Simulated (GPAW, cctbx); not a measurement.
# Bonding in B2W as X-rays see it

Question: by how much does bonding change the X-ray structure factors of B2W, how firmly does DFT give the change, and what does a routine refinement make of it?

The structure was built from the AlB2 structure type, with a starting volume within about 10 % of a database entry's, and then relaxed; it need not be the stable form. All numbers below are calculated.

**1. Relax the structure**

The density hangs on the geometry, so cell and atoms are relaxed first, with the symmetry held. The cutoff is set higher than for the density because stress converges slowly with plane waves.

Settings: GPAW 26.7.0, PBE, 670 eV, 7×7×6 k-points (along the axes of the calculation cell), Fermi–Dirac width 0.1 eV, BFGS to 0.03 eV/Å.

```text
cell
1.0
     3.029024031    0.000000000    0.000000000
    -1.514512015    2.623211759    0.000000000
     0.000000000    0.000000000    3.303180354
W B
1 2
Direct
0.000000000 0.000000000 0.000000000
0.333333333 0.666666667 0.500000000
0.666666667 0.333333333 0.500000000
```

```console
$ OMP_NUM_THREADS=1 gpaw python run.py > gpaw.log
```

```text
BFGS:    0      -25.261797        0.200937
BFGS:    1      -25.263198        0.155082
BFGS:    2      -25.265060        0.023580
cell  3.0389 3.0389 3.3158  90.00 90.00 120.00
volume 26.518 A^3, largest force 0.000 eV/A, largest stress 0.43 GPa
```

After 2 steps the volume has changed by +1.0 % and the energy by -0.003 eV; the largest stress left is 0.43 GPa. It took 43 s on 1 core of Intel(R) Xeon(R) Processor @ 2.80GHz (Skylake/Cascade Lake) (shared host), peak memory 0.18 GiB.

Relaxed structure: P6/mmm (no. 191), a = 3.0389 Å, b = 3.0389 Å, c = 3.3158 Å, α = 90.00°, β = 90.00°, γ = 120.00°.

| atom | mult. | x | y | z |
| --- | --- | --- | --- | --- |
| W1 | 1 | 0 | 0 | 0 |
| B1 | 2 | 1/3 | 2/3 | 1/2 |

**2. The all-electron density**

X-rays see the whole electron density, so the PAW density is rebuilt with its core regions. Subtracting spherical free atoms from the same code cancels the cores and leaves the deformation density Δρ, the part due to bonding.

Settings: PBE, 550 eV, 9×9×7 k-points (along the axes of the calculation cell), Fermi–Dirac width 0.1 eV; primitive cell of 3 atoms.

```console
$ OMP_NUM_THREADS=1 gpaw python run.py > gpaw.log
```

```text
|iter:   1|       0s |  -26.894795 | +0.22 |       |
|iter:   2|       2s |  -26.366024 | -1.94 | -0.94 |
|iter:   3|       4s |  -25.209358 | -0.72 | -1.01 |
...
|iter:   6|      11s |  -25.234673 | -5.09 | -2.97 |
|iter:   7|      13s |  -25.234687c| -6.02 | -3.54 |
|iter:   8|      15s |  -25.234687c| -7.90c| -4.43c|
```

```text
grid (36, 36, 36)  electrons 84.000  moved by bonding 0.447 e
deformation density beyond 0.5 A of the nuclei: max 0.142, min -0.070 e/A^3
atom        x       y       z   Voronoi charge  moment
W 1    0.0000  0.0000  0.0000      0.367       0.00
B 2    0.3333  0.6667  0.5000     -0.183       0.00
B 3    0.6667  0.3333  0.5000     -0.183       0.00
mean inner potential of superposed free atoms 32.661 V
total magnetic moment 0.000 muB
```

Deformation density in a plane through the shortest contact of the B atom at the origin, in 0.01 e/Å³ (clipped at ±99); x from -1.6 to 3.4 Å, y from 2.4 down to -2.4 Å:

```text
 -1  -1   4  12  12   4  -1   2   2  -1   4  12  12   4  -1  -1
  5   0   4  10   9   4  -1  -3  -3  -1   4   9  10   4   0   4
 13   .   .   .   0  -1  -3  -5  -5  -3  -1   0   .   .   .  13
  8   3   .   .   5   2  -2  -4  -4  -2   2   5   .   .   3   8
  0  -1   4  12  13   4  -1  -1   0  -1   4  13  12   4  -1   0
 -3  -2   3   7  10   .   1   6   6   1   .  10   7   3  -2  -3
 -5  -3  -1  -1   .   .   .  13  13   .   .   .  -1  -1  -3  -5
 -3  -2   3   7  10   .   1   6   6   1   .  10   7   3  -2  -3
  0  -1   4  12  13   4  -1   0  -1  -1   4  13  12   4  -1   0
  8   3   .   .   5   2  -2  -4  -4  -2   2   5   .   .   3   8
 13   .   .   .   0  -1  -3  -5  -5  -3  -1   0   .   .   .  13
  4   0   4  10   9   4  -1  -3  -3  -1   4   9  10   4   0   5
 -1  -1   4  12  12   4  -1   2   2  -1   4  12  12   4  -1  -1
```

Atoms in or within 0.15 Å of the plane: B (2.6, -1.5), B (2.6, 1.5), B (0.0, 0.0), B (1.8, 0.0), B (-0.9, -1.5), B (-0.9, 1.5) Å. Dots mark points within about 0.45 Å of a nucleus; large values next to them are atomic features.

B gains most (-0.18 e) and W loses most (+0.37 e), which isn't the order of electronegativity: valence and coordination count too, and Voronoi cells cut space at the midplane whatever the atoms' sizes. Such charges fall far short of formal ones, since overlapping free atoms already put density on their neighbours. Along the shortest contact from the B atom at the map's origin, B–B at 1.75 Å, Δρ is +0.14 e/Å³ at the midpoint: a bond charge, the mark of covalency. At the midpoints of other shortest contacts it is -0.01 (W–B, 2.41 Å) and 0.00 (W–W, 3.04 Å) e/Å³. Point values carry grid noise of about 0.01 e/Å³. The run needed 8 iterations, 27 s.

**3. Structure factors**

The Fourier components of Δρ, added to those of the free atoms, give the static X-ray structure factors; the Mott–Bethe relation turns them into the Fourier components V of the potential that fast electrons feel.

```text
static structure factors of the conventional cell: F in electrons, V (Mott-Bethe) in volts
   h  k  l      d  |F| table  |F| free   |F| DFT   change   |V| free  |V| DFT  change %
   0  0  1  3.3158    59.480    59.451    59.054   -0.397     8.645    9.399      8.7
   1  0  0  2.6318    60.402    60.339    60.061   -0.278    10.368   10.702      3.2
   1  0  1  2.0614    61.813    61.710    61.755    0.046    12.699   12.665     -0.3
   0  0  2  1.6579    59.415    59.306    59.340    0.034    11.732   11.715     -0.1
   1  1  0  1.5194    57.379    57.286    57.236   -0.050    10.660   10.680      0.2
   1  0  2  1.4028    50.105    50.025    50.023   -0.002     6.453    6.454      0.0
   1  1  1  1.3813    48.005    47.928    47.997    0.069     5.300    5.278     -0.4
   2  0  0  1.3159    48.689    48.632    48.776    0.144     6.096    6.053     -0.7
   2  0  1  1.2231    50.332    50.296    50.259   -0.036     7.422    7.431      0.1
   1  1  2  1.1202    49.716    49.688    49.702    0.014     7.441    7.438     -0.0
   0  0  3  1.1053    42.994    42.981    42.983    0.002     4.438    4.438     -0.0
   2  0  2  1.0307    42.879    42.861    42.868    0.007     4.799    4.798     -0.0
   1  0  3  1.0190    45.680    45.650    45.669    0.019     5.986    5.983     -0.1
   2  1  0  0.9947    42.002    41.979    41.968   -0.011     4.621    4.623      0.0
```

The largest X-ray change is -0.40 e on 001, 0.7 % of |F|. For electrons V goes as (Z − F)/g², so a change of F counts against Z − F, which is small at low angle and wherever the atoms' terms cancel: |V| of 001 moves by +8.7 % (8.64 to 9.40 V) against -0.7 % in |F|. The last three rows change by 0.02 e or less, against 0.40 e at the top: the effect is concentrated at low angle. The tabulated Hartree–Fock atoms differ from the free DFT atoms by up to 0.11 e, so the choice of reference atom matters too.

**4. How cheap can the run be?**

Cutoff and k-mesh: one is changed at a time, to find what the result needs.

```
         run  ΔF 001 (e)  ΔF 100 (e)  ΔF 200 (e)  q(B) (e)  moved (e)  time
550 eV 9×9×7      -0.397      -0.278      +0.144    -0.183      0.447  27 s
250 eV 9×9×7      -0.381      -0.270      +0.161    -0.174      0.428  17 s
350 eV 9×9×7      -0.394      -0.277      +0.147    -0.184      0.439  17 s
750 eV 9×9×7      -0.397      -0.278      +0.144    -0.183      0.441  41 s
550 eV 3×3×2      -0.385      -0.262      +0.104    -0.171      0.470  13 s
550 eV 5×5×4      -0.403      -0.271      +0.146    -0.183      0.444  18 s
```

Within 0.01 e of the base on all three: 350 eV 9×9×7, 550 eV 5×5×4 and 750 eV 9×9×7. The largest error, 0.040 e, comes with 550 eV 3×3×2. Times are from shared hosts.

**5. What a spherical-atom refinement makes of it**

Routine crystallography fits spherical atoms. To see the bias, intensities are simulated from tabulated atoms plus the DFT change ΔF, so that bonding alone can misfit (1726 reflections of the full sphere, merged to the counts below, to 0.4 Å, 1 % proportional noise plus counting noise, assumed isotropic U as listed, Δρ smeared by the mean U) and refined with cctbx over different ranges.

```
                    range  data      R1  GooF  U W1 (true 0.0041)  U B1 (true 0.0093)  largest shift (Å)  Δρ max, min (e/Å³)
                 all data   118  0.0017  0.99              0.0041              0.0093             0.0000         0.27, -0.43
 low resolution, d > 0.84    20  0.0014  0.81              0.0041              0.0089             0.0000         0.15, -0.10
     high order, d < 0.75    94  0.0018  1.02              0.0041              0.0094             0.0000         0.25, -0.33
occupancies free, d > 0.7    30  0.0013  0.80              0.0041              0.0106             0.0000         0.31, -0.12
```

With all data GooF is 0.99, so at this noise the bonding hardly shows; the top residual peak, near noise level, lies 0.88 Å from B and 0.88 Å from B, between them. No U is off by more than 3 s.u. at low resolution. Symmetry fixes every coordinate, so the shifts are zero by construction. With W1 held at 1 and the scale free, the other occupancies refine to B1 1.032(0.014), within three s.u. of full.

**6. Answer**

Bonding moves 0.45 e in the primitive cell of B2W and changes the structure factors of the conventional cell in the table above by at most 0.40 e (001, 0.7 %). The shortest bond, B–B, has Δρ = +0.14 e/Å³ at its midpoint, a covalent bond charge. Within 0.01 e of the base on all three: 350 eV 9×9×7, 550 eV 5×5×4 and 750 eV 9×9×7. The largest error, 0.040 e, comes with 550 eV 3×3×2. With all data GooF is 0.99, so at this noise the bonding hardly shows. Limits: static density, frozen cores, no spin–orbit coupling.

[Outputs are excerpts: Python notices, other lines and further rows are left out; steps that failed or that the build refused (PBEsol, TPSS) are not shown.]

[Logs are printed without paths, hosts, clocks, repeated set-up lines and the standing remarks that a program may print on its own settings, such as how far it seeks lower states.]
